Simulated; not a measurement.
# CsCaF3 (001), CaF2 faces on Ta(100): work function and capacitance, part 2 of 5

Wanted: Δφ, ε and EOT of CsCaF3 (001), CaF2 faces on Ta(100).

Plane-wave DFT, PBE-D3(BJ), built-in PAW.

So far, work function, upper face (eV): step 2 (the bare metal) 4.01.

**3. Film on the metal, relaxed, 18 atoms, units 1**

System of this step: 1 unit of CsCaF3 (001), CaF2 faces on Ta(100). The cell holds 18 atoms: 10 Ta, 2 Ca, 5 F and 1 Cs. Its edges and angles: a = 4.520 Å, b = 4.520 Å, c = 31.712 Å, α = 90.0°, β = 90.0°, γ = 90.0°. Regions: metal, 10 atoms (10 Ta); film, 8 atoms (2 Ca, 5 F and 1 Cs). Vacuum lies along c.

The structure is relaxed first, because levels and dipoles at a surface follow the positions of the outer atoms.

input.yaml

```yaml
crystal:
  lattice:
    - [4.52, 0.0, 0.0]
    - [0.0, 4.52, 0.0]
    - [0.0, 0.0, 31.7115327284]
  atoms:
    - { symbol: Ta, position: [0.0, 0.0, 0.28380842] }
    - { symbol: Ta, position: [0.5, 0.5, 0.28380842] }
    - { symbol: Ta, position: [0.0, 0.5, 0.3374800037] }
    - { symbol: Ta, position: [0.5, 0.0, 0.3374800037] }
    - { symbol: Ta, position: [0.0, 0.0, 0.3911515874] }
    - { symbol: Ta, position: [0.5, 0.5, 0.3911515874] }
    - { symbol: Ta, position: [0.0, 0.5, 0.444823171] }
    - { symbol: Ta, position: [0.5, 0.0, 0.444823171] }
    - { symbol: Ta, position: [0.0, 0.0, 0.4984947547] }
    - { symbol: Ta, position: [0.5, 0.5, 0.4984947547] }
    - { symbol: Ca, position: [0.5, 0.0, 0.5736566846] }
    - { symbol: F, position: [0.0, 0.0, 0.5736566846] }
    - { symbol: F, position: [0.5, 0.5, 0.5736566846] }
    - { symbol: Cs, position: [0.0, 0.5, 0.6449241323] }
    - { symbol: F, position: [0.5, 0.0, 0.6449241323] }
    - { symbol: Ca, position: [0.5, 0.0, 0.71619158] }
    - { symbol: F, position: [0.0, 0.0, 0.71619158] }
    - { symbol: F, position: [0.5, 0.5, 0.71619158] }
kpoints:
  mp_grid: { grid: [8, 8, 1] }
hamiltonian:
  xc: pbe
  dispersion: d3bj
scf:
  occupations: { method: fermi_dirac, width: 0.1 }
  convergence: { dr2_threshold: 1.0e-09 }
efield:
  axis: 3
  dipole_correction: true
  ramp_position: 0.97
  ramp_width: 0.06
relax:
  f_tol: 0.01
  max_steps: 90
  constraints: [{ sites: [0, 1, 2, 3] }]
output:
  write_potential: true
  write_density: true
  volumetric_format: npy
```

On the command line:

```sh
$ dft run input.yaml --threads 4 --pin off --max-ram 12288MiB --backend cpu --events-out ev --progress --plain --runs-dir out
```

Numbers of over 12 decimals in the logs are rounded to 6 here.

What it wrote:

```text
[...]
Crystal: 18 atoms, lattice volume = 647.879 Å³
Basis set: ecut = 420 eV, 12713 PW (Γ), exchange–correlation on 64×64×432 points (8 copies of the dense FFT grid, shifted against one another)
Bands: 117, of which v1, the nominal top of the filled ones, is band 97 counted from 1 (96 counted from 0)
Symmetry: 8 space group operations
[...]
k-points: 15 of 64
[...]
SCF iter   1: F=—  HF=-112682.854976 eV  |F-HF|=—  |Δ(HF+E_count)|=         —  Δρ=7.55e-3  dr2=5.89e0  ethr=1.77e-3  p=0.155 e·Å  D=4.32e-2 V/Å  ΔV_dip=-1.37 eV  dr2_dipole=2.87e-1  V_vac-E_F(+/−)=2.85/4.22 eV  ⟨swp⟩=12.1  Hψ=9048  notcnv=0  defer=3
[...]
SCF iter  22: F=-112682.562286 eV  HF=-112682.562286 eV  |F-HF|=7.28e-11  |Δ(HF+E_count)|=   2.26e-9  Δρ=2.88e-7  dr2=4.48e-10  ethr=1.00e-12  p=0.325 e·Å  D=9.09e-2 V/Å  ΔV_dip=-2.88 eV  dr2_dipole=1.07e-11  V_vac-E_F(+/−)=1.26/4.14 eV  ⟨swp⟩=8.8  Hψ=12391  notcnv=0
SCF 1 converged in 22 iterations: F = -112682.562286 eV  dr2 = 4.48e-10
[...]
relax step   1: F+E_penalty+E_count = -112682.56228604 eV  Δ(F+E_penalty+E_count) = +0.000e0 eV  max|allowed force component| = 1.051e0 eV/Å  Δτ_max = 0.0000 Å  (22 SCF iters, accepted)
[...]
SCF iter   1: F=—  HF=-112683.128410 eV  |F-HF|=—  |Δ(HF+E_count)|=         —  Δρ=1.32e-2  dr2=1.30e1  ethr=3.10e-3  p=0.325 e·Å  D=9.09e-2 V/Å  ΔV_dip=-2.88 eV  dr2_dipole=1.62e0  V_vac-E_F(+/−)=1.32/4.20 eV  ⟨swp⟩=7.7  Hψ=4912  notcnv=0  defer=2
[...]
SCF iter  13: F=-112682.590925 eV  HF=-112682.590925 eV  |F-HF|=1.21e-9  |Δ(HF+E_count)|=  9.75e-10  Δρ=1.95e-7  dr2=6.73e-10  ethr=1.00e-12  p=0.321 e·Å  D=8.97e-2 V/Å  ΔV_dip=-2.84 eV  dr2_dipole=2.21e-10  V_vac-E_F(+/−)=1.31/4.16 eV  ⟨swp⟩=7.7  Hψ=11439  notcnv=0
SCF 2 converged in 13 iterations: F = -112682.590925 eV  dr2 = 6.73e-10
[...]
relax step   2: F+E_penalty+E_count = -112682.59092521 eV  Δ(F+E_penalty+E_count) = -2.864e-2 eV  max|allowed force component| = 1.365e0 eV/Å  Δτ_max = 0.1957 Å  (13 SCF iters, accepted)
SCF iter   1: F=—  HF=-112682.946695 eV  |F-HF|=—  |Δ(HF+E_count)|=         —  Δρ=9.07e-3  dr2=6.87e0  ethr=3.10e-3  p=0.321 e·Å  D=8.97e-2 V/Å  ΔV_dip=-2.84 eV  dr2_dipole=1.14e0  V_vac-E_F(+/−)=1.31/4.15 eV  ⟨swp⟩=7.1  Hψ=4871  notcnv=0
[...]
SCF iter  16: F=-112682.713968 eV  HF=-112682.713968 eV  |F-HF|=1.60e-10  |Δ(HF+E_count)|=   1.24e-9  Δρ=1.85e-7  dr2=3.87e-10  ethr=1.00e-12  p=0.323 e·Å  D=9.03e-2 V/Å  ΔV_dip=-2.86 eV  dr2_dipole=1.78e-12  V_vac-E_F(+/−)=1.29/4.15 eV  ⟨swp⟩=7.1  Hψ=10923  notcnv=0
SCF 3 converged in 16 iterations: F = -112682.713968 eV  dr2 = 3.87e-10
relax step   3: F+E_penalty+E_count = -112682.71396806 eV  Δ(F+E_penalty+E_count) = -1.230e-1 eV  max|allowed force component| = 1.550e-1 eV/Å  Δτ_max = 0.1495 Å  (16 SCF iters, accepted)
[...]
relax step   4: F+E_penalty+E_count = -112682.71825804 eV  Δ(F+E_penalty+E_count) = -4.290e-3 eV  max|allowed force component| = 6.404e-2 eV/Å  Δτ_max = 0.0485 Å  (12 SCF iters, accepted)
[...]
relax step   5: F+E_penalty+E_count = -112682.71971323 eV  Δ(F+E_penalty+E_count) = -1.455e-3 eV  max|allowed force component| = 2.539e-2 eV/Å  Δτ_max = 0.0160 Å  (11 SCF iters, accepted)
SCF iter   1: F=—  HF=-112682.720215 eV  |F-HF|=—  |Δ(HF+E_count)|=         —  Δρ=8.44e-5  dr2=1.03e-4  ethr=9.39e-6  p=0.325 e·Å  D=9.07e-2 V/Å  ΔV_dip=-2.88 eV  dr2_dipole=3.54e-6  V_vac-E_F(+/−)=1.28/4.16 eV  ⟨swp⟩=2.0  Hψ=2961  notcnv=0
[...]
SCF iter   8: F=-112682.719775 eV  HF=-112682.719775 eV  |F-HF|=1.31e-10  |Δ(HF+E_count)|=  2.47e-10  Δρ=1.23e-7  dr2=2.54e-10  ethr=1.00e-12  p=0.325 e·Å  D=9.08e-2 V/Å  ΔV_dip=-2.88 eV  dr2_dipole=6.84e-12  V_vac-E_F(+/−)=1.28/4.15 eV  ⟨swp⟩=8.3  Hψ=9972  notcnv=0
SCF 6 converged in 8 iterations: F = -112682.719775 eV  dr2 = 2.54e-10
relax step   6: F+E_penalty+E_count = -112682.71977471 eV  Δ(F+E_penalty+E_count) = -6.148e-5 eV  max|allowed force component| = 2.588e-3 eV/Å  Δτ_max = 0.0036 Å  (8 SCF iters, accepted)
NSCF: frozen V_eff on 15 k-points
the band table was solved once a step of the walk had ended and its energy, with any forces and stress, was formed, with the checks that follow a solve (8100 applications of the Hamiltonian). They found nothing against the state; the energy, forces and stress were not computed again (output.eigenvalues in the input reference)
[...]
SCF converged after 8 iterations
Free energy (F): -112682.719775 eV
[...]
Internal energy: -112682.304937 eV  (E = F + TS)
E sigma→0 (E₀):  -112682.512356 eV
Entropy (-TS):   -0.414838 eV (-23.047 meV/atom)
Fermi energy:    5.761787 eV
Dipole field:    D = 0.090750 V/Å  (p = 0.324922 e·Å, saw-weighted, corrected)
Work function:   Φ+ = 1.2770 eV   Φ− = 4.1549 eV
[...]
--- Forces (eV/Å), atoms counted from 1 ---
  atom   1  Ta    -0.00000000     0.00000000     0.85375742
  atom   2  Ta    -0.00000000     0.00000000     0.85375742
  atom   3  Ta    -0.00000000     0.00000000    -0.81609606
  atom   4  Ta    -0.00000000     0.00000000    -0.89079290
  atom   5  Ta     0.00000000     0.00000000    -0.00070634
  atom   6  Ta    -0.00000000     0.00000000    -0.00070634
  atom   7  Ta     0.00000000     0.00000000    -0.00027180
  atom   8  Ta     0.00000000     0.00000000     0.00003394
  atom   9  Ta    -0.00000000     0.00000000     0.00064338
  atom  10  Ta     0.00000000     0.00000000     0.00064338
  atom  11  Ca     0.00000000     0.00000000    -0.00030862
  atom  12  F      0.00000000     0.00000000     0.00050025
  atom  13  F      0.00000000     0.00000000     0.00050025
  atom  14  Cs     0.00000000     0.00000000     0.00162576
  atom  15  F     -0.00000000     0.00000000    -0.00107058
  atom  16  Ca    -0.00000000     0.00000000    -0.00258812
  atom  17  F     -0.00000000     0.00000000     0.00054108
  atom  18  F      0.00000000     0.00000000     0.00054108
  max |Σ_I F_I| component: 3.21e-6 eV/Å
--- Band table (eV; the first three rows and the last of 15) ---
  k-point 0: bands = [... 93 lower, 5.8924, 5.9313, 6.1225, 6.1225, 6.3601, 6.3976, 6.3976, 6.8552, ... 16 higher]
  k-point 1: bands = [... 93 lower, 5.7575, 5.8029, 6.0429, 6.0957, 6.2491, 6.3015, 6.3707, 6.5541, ... 16 higher]
  k-point 2: bands = [... 93 lower, 5.2814, 5.4040, 5.5917, 5.9490, 6.1034, 6.1985, 6.2277, 6.3957, ... 16 higher]
  k-point 14: bands = [... 93 lower, 5.4706, 5.4706, 5.5107, 5.5482, 5.5482, 6.0249, 6.1615, 6.3751, ... 16 higher]
--- Relaxed structure (6 steps of the walk, 6 accepted, 0 SCFs on fresh bases) ---
  F+E_penalty+E_count = -112682.71977471 eV   max|allowed force component| = 2.588e-3 eV/Å
  atoms:
    - { symbol: Ta, position: [0.0, 0.0, 0.28380842] }
    - { symbol: Ta, position: [0.5, 0.5, 0.28380842] }
    - { symbol: Ta, position: [0.0, 0.5, 0.3374800037] }
    - { symbol: Ta, position: [0.5, 0.0, 0.3374800037] }
    - { symbol: Ta, position: [0, 0.0, 0.391875] }
    - { symbol: Ta, position: [0.5, 0.5, 0.391875] }
    - { symbol: Ta, position: [0, 0.5, 0.445712] }
    - { symbol: Ta, position: [0.5, 0.0, 0.447035] }
    - { symbol: Ta, position: [0, 0.0, 0.494997] }
    - { symbol: Ta, position: [0.5, 0.5, 0.494997] }
    - { symbol: Ca, position: [0.5, 0.0, 0.570965] }
    - { symbol: F, position: [0, 0.0, 0.569563] }
    - { symbol: F, position: [0.5, 0.5, 0.569563] }
    - { symbol: Cs, position: [0, 0.5, 0.642677] }
    - { symbol: F, position: [0.5, 0.0, 0.642883] }
    - { symbol: Ca, position: [0.5, 0.0, 0.712674] }
    - { symbol: F, position: [0, 0.0, 0.713641] }
    - { symbol: F, position: [0.5, 0.5, 0.713641] }
```

It took 5.4 min on 4 threads of Arm Neoverse V1, shared host; peak memory 2.2 GiB; 22 min of CPU time.

The steps of the relaxation:

```csv
step,energy less that of the first step (eV),largest force component (eV/Å)
1,0.0000,1.0506
2,-0.0286,1.3649
3,-0.1517,0.1550
4,-0.1560,0.0640
5,-0.1574,0.0254
6,-0.1575,0.0026
```

The run keeps the 8 symmetry operations that it works with, so distortions that break them were not tested.

The atoms that moved most (Å):

| atom | dx | dy | dz | length |
| --- | --- | --- | --- | --- |
| F13 | 0.000 | 0.000 | -0.130 | 0.130 |
| F12 | 0.000 | 0.000 | -0.130 | 0.130 |
| Ca16 | 0.000 | 0.000 | -0.112 | 0.112 |
| Ta9 | 0.000 | 0.000 | -0.111 | 0.111 |
| Ta10 | 0.000 | 0.000 | -0.111 | 0.111 |
| Ca11 | 0.000 | 0.000 | -0.085 | 0.085 |
| F18 | 0.000 | 0.000 | -0.081 | 0.081 |
| F17 | 0.000 | 0.000 | -0.081 | 0.081 |

This step gave:

```yaml
energy_at_zero_smearing: -112682.5124 eV
work_function_upper_face: 1.277 eV
work_function_lower_face: 4.155 eV
dipole_along_the_normal: 0.3249 e·Å
step_between_the_vacuum_levels: -2.878 eV
```

Running mean over 1.702 and then 4.52 Å of the planar mean; the ramp of the sawtooth is left out. Table of electron's electrostatic potential energy less the Fermi level by z:

z (Å), electron's electrostatic potential energy less the Fermi level (eV) and a bar from the least value:
```
        4        4.1 ##############################
        5        4.0 ##############################
        6        2.8 ###########################
        7       -0.1 #####################
        8       -3.4 ###############
        9       -6.7 ########
       10       -9.4 ###
       11      -10.6 #
       12      -10.6 #
       13      -10.8 
       14      -10.8 
       15       -9.6 ##
       16       -8.6 #####
       17       -7.2 #######
       18       -5.6 ###########
       19       -5.0 ############
       20       -5.0 ############
       21       -4.9 ############
       22       -4.2 #############
       23       -2.8 ################
       24       -1.6 ###################
       25        0.0 ######################
       26        1.1 ########################
       27        1.3 ########################
       28        1.3 ########################
```

The relaxation took 6 steps and lowered the energy by 0.16 eV; the largest force on the free atoms ends at 0.0026 eV/Å.

The work function is now 1.28 eV, -2.74 eV from the bare metal.

**4. Single point, 18 atoms, units 1, field 0.1 V/Å**

A sawtooth potential applies the field, turning back in the middle of the vacuum. With the dipole correction the typed value is the field outside the slab. The induced dipole is small, so the SCF threshold is tight.

input.yaml

```yaml
crystal:
  lattice:
    - [4.52, 0.0, 0.0]
    - [0.0, 4.52, 0.0]
    - [0.0, 0.0, 31.7115327284]
  atoms:
    - { symbol: Ta, position: [0.0, 0.0, 0.28380842] }
    - { symbol: Ta, position: [0.5, 0.5, 0.28380842] }
    - { symbol: Ta, position: [0.0, 0.5, 0.3374800037] }
    - { symbol: Ta, position: [0.5, 0.0, 0.3374800037] }
    - { symbol: Ta, position: [0.0, 0.0, 0.3918752917] }
    - { symbol: Ta, position: [0.5, 0.5, 0.3918752917] }
    - { symbol: Ta, position: [0.0, 0.5, 0.445712472] }
    - { symbol: Ta, position: [0.5, 0.0, 0.4470352406] }
    - { symbol: Ta, position: [0.0, 0.0, 0.4949973743] }
    - { symbol: Ta, position: [0.5, 0.5, 0.4949973743] }
    - { symbol: Ca, position: [0.5, 0.0, 0.5709653376] }
    - { symbol: F, position: [0.0, 0.0, 0.5695629439] }
    - { symbol: F, position: [0.5, 0.5, 0.5695629439] }
    - { symbol: Cs, position: [0.0, 0.5, 0.6426765624] }
    - { symbol: F, position: [0.5, 0.0, 0.6428825418] }
    - { symbol: Ca, position: [0.5, 0.0, 0.7126739365] }
    - { symbol: F, position: [0.0, 0.0, 0.7136408013] }
    - { symbol: F, position: [0.5, 0.5, 0.7136408013] }
kpoints:
  mp_grid: { grid: [8, 8, 1] }
hamiltonian:
  xc: pbe
  dispersion: d3bj
scf:
  occupations: { method: fermi_dirac, width: 0.1 }
  convergence: { dr2_threshold: 1.0e-10 }
efield:
  axis: 3
  dipole_correction: true
  ramp_position: 0.97
  ramp_width: 0.06
  amplitude: 0.1
output:
  write_potential: true
  write_density: true
  volumetric_format: npy
```

What it wrote:

```text
[...]
Crystal: 18 atoms, lattice volume = 647.879 Å³
Basis set: ecut = 420 eV, 12713 PW (Γ)
Bands: 117, of which v1, the nominal top of the filled ones, is band 97 counted from 1 (96 counted from 0)
Symmetry: 8 space group operations
[...]
k-points: 15 of 64
[...]
SCF iter   1: F=—  HF=-112696.315645 eV  |F-HF|=—  |Δ(HF+E_count)|=         —  Δρ=6.04e-2  dr2=1.38e2  ethr=3.10e-3  p=0.189 e·Å  D=5.27e-2 V/Å  ΔV_dip=-1.67 eV  dr2_dipole=4.45e0  V_vac-E_F(+/−)=8.16/6.91 eV  ⟨swp⟩=10.5  Hψ=8961  notcnv=0  defer=6
[...]
SCF iter  21: F=-112682.764530 eV  HF=-112682.764530 eV  |F-HF|=1.46e-11  |Δ(HF+E_count)|=  1.16e-10  Δρ=9.68e-8  dr2=6.12e-11  ethr=1.00e-12  p=0.530 e·Å  D=1.48e-1 V/Å  ΔV_dip=-4.69 eV  dr2_dipole=6.77e-12  V_vac-E_F(+/−)=1.80/3.57 eV  ⟨swp⟩=18.6  Hψ=9371  notcnv=0
SCF 1 converged in 21 iterations: F = -112682.764530 eV  dr2 = 6.12e-11
[...]
SCF converged after 21 iterations
Free energy (F): -112682.764530 eV
[...]
Internal energy: -112682.354180 eV  (E = F + TS)
E sigma→0 (E₀):  -112682.559355 eV
Entropy (-TS):   -0.410350 eV (-22.797 meV/atom)
Fermi energy:    5.756289 eV
Dipole field:    D = 0.148002 V/Å  (p = 0.529906 e·Å, saw-weighted, corrected)
Work function:   not extracted (applied field tilts the vacuum); planar V_es + V_field profile in the machine report
[...]
--- Band table (eV; the first three rows and the last of 15) ---
  k-point 0: bands = [... 93 lower, 5.8866, 6.0789, 6.1167, 6.1167, 6.3543, 6.3921, 6.3921, 6.9091, ... 16 higher]
  k-point 1: bands = [... 93 lower, 5.7517, 5.7972, 6.0778, 6.1994, 6.2490, 6.2958, 6.3652, 6.5540, ... 16 higher]
  k-point 2: bands = [... 93 lower, 5.2756, 5.3982, 5.5837, 5.9415, 6.0979, 6.1929, 6.2229, 6.4031, ... 16 higher]
  k-point 14: bands = [... 93 lower, 5.4641, 5.4641, 5.5047, 5.5424, 5.5424, 6.0176, 6.1546, 6.3689, ... 16 higher]
```

It took 2.3 min on 4 threads; peak memory 2.4 GiB; 9 min of CPU time.

This step gave:

```
energy at zero smearing : -112682.5594 eV
dipole along the normal : 0.5299 e·Å
```

The dipole is 0.530 e·Å.

**5. Single point, 18 atoms, units 1, field -0.1 V/Å**

input.yaml, as its differences from that of step 4:

```diff
@@ -37,3 +37,3 @@
   ramp_width: 0.06
-  amplitude: 0.1
+  amplitude: -0.1
 output:
```

What it wrote:

```text
[...]
Crystal: 18 atoms, lattice volume = 647.879 Å³
Basis set: ecut = 420 eV, 12713 PW (Γ)
Bands: 117, of which v1, the nominal top of the filled ones, is band 97 counted from 1 (96 counted from 0)
Symmetry: 8 space group operations
[...]
k-points: 15 of 64
[...]
SCF iter   1: F=—  HF=-112696.374333 eV  |F-HF|=—  |Δ(HF+E_count)|=         —  Δρ=6.03e-2  dr2=1.39e2  ethr=3.10e-3  p=-0.189 e·Å  D=-5.27e-2 V/Å  ΔV_dip=1.67 eV  dr2_dipole=3.98e0  V_vac-E_F(+/−)=6.89/8.15 eV  ⟨swp⟩=10.6  Hψ=9226  notcnv=0  defer=7
[...]
SCF iter  30: F=-112682.700407 eV  HF=-112682.700407 eV  |F-HF|=2.33e-10  |Δ(HF+E_count)|=  1.16e-10  Δρ=4.27e-8  dr2=1.99e-11  ethr=1.00e-12  p=0.098 e·Å  D=2.72e-2 V/Å  ΔV_dip=-0.86 eV  dr2_dipole=2.48e-12  V_vac-E_F(+/−)=0.89/4.69 eV  ⟨swp⟩=16.2  Hψ=7542  notcnv=0
WARN: efield: at this solve's end the planar-averaged density reaches 2.46e-5 e/Å³ inside the ramp window [0.9385, 0.0615] (bound 1e-5 e/Å³); the window's nearer edge stands 7.05 Å from this solve's nearest atom along the axis. Its free energy, forces, stress, dipole, levels and responses can be off, and this figure does not tell by how much. A short vacuum, a low `basis.ecutwfc` or `basis.ecutrho_ratio` and negative occupations (`scf.occupations.method`) can put density there. See the manual's quickstart, § The vacuum guard
SCF 1 converged in 30 iterations: F = -112682.700407 eV  dr2 = 1.99e-11
[...]
SCF converged after 30 iterations
Free energy (F): -112682.700407 eV
[...]
Internal energy: -112682.281349 eV  (E = F + TS)
E sigma→0 (E₀):  -112682.490878 eV
Entropy (-TS):   -0.419058 eV (-23.281 meV/atom)
Fermi energy:    5.716826 eV
Dipole field:    D = 0.027234 V/Å  (p = 0.097507 e·Å, saw-weighted, corrected)
Work function:   not extracted (applied field tilts the vacuum); planar V_es + V_field profile in the machine report
[...]
Vacuum region:   at the solve's end the planar-averaged density reaches 2.46e-5 e/Å³ inside the ramp window [0.9385, 0.0615] (bound 1e-5 e/Å³)
[...]
--- Band table (eV; the first three rows and the last of 15) ---
  k-point 0: bands = [... 93 lower, 5.8482, 5.8482, 6.0778, 6.0778, 6.3153, 6.3528, 6.3528, 6.7125, ... 16 higher]
  k-point 1: bands = [... 93 lower, 5.7132, 5.7584, 5.9258, 6.0450, 6.2038, 6.2566, 6.3260, 6.5074, ... 16 higher]
  k-point 2: bands = [... 93 lower, 5.2368, 5.3595, 5.5497, 5.9060, 6.0590, 6.1536, 6.1820, 6.2724, ... 16 higher]
  k-point 14: bands = [... 93 lower, 5.4268, 5.4268, 5.4661, 5.5035, 5.5035, 5.9820, 6.1181, 6.3310, ... 16 higher]
```

Run time: 2.7 min. Hardware: 4 threads; peak memory 2.4 GiB.

Numbers from this step:

```yaml
energy_at_zero_smearing: -112682.4909 eV
dipole_along_the_normal: 0.09751 e·Å
```

The dipole is 0.0975 e·Å.

(Part 2 of 5 ends here.)

[Logs are printed without paths, hosts, clocks, repeated set-up lines and the standing remarks that a program may print on its own settings, such as how far it seeks lower states.]

[Hosts, paths, dates, database ids (printed as entryN), source tags and the programs' standing remarks are cut or masked in the printed files.]

[Maps of the electrostatic potential energy from the program leave out the sawtooth potential of an applied field or a dipole correction, so their vacuum need not be flat; planar profiles and work functions include it.]
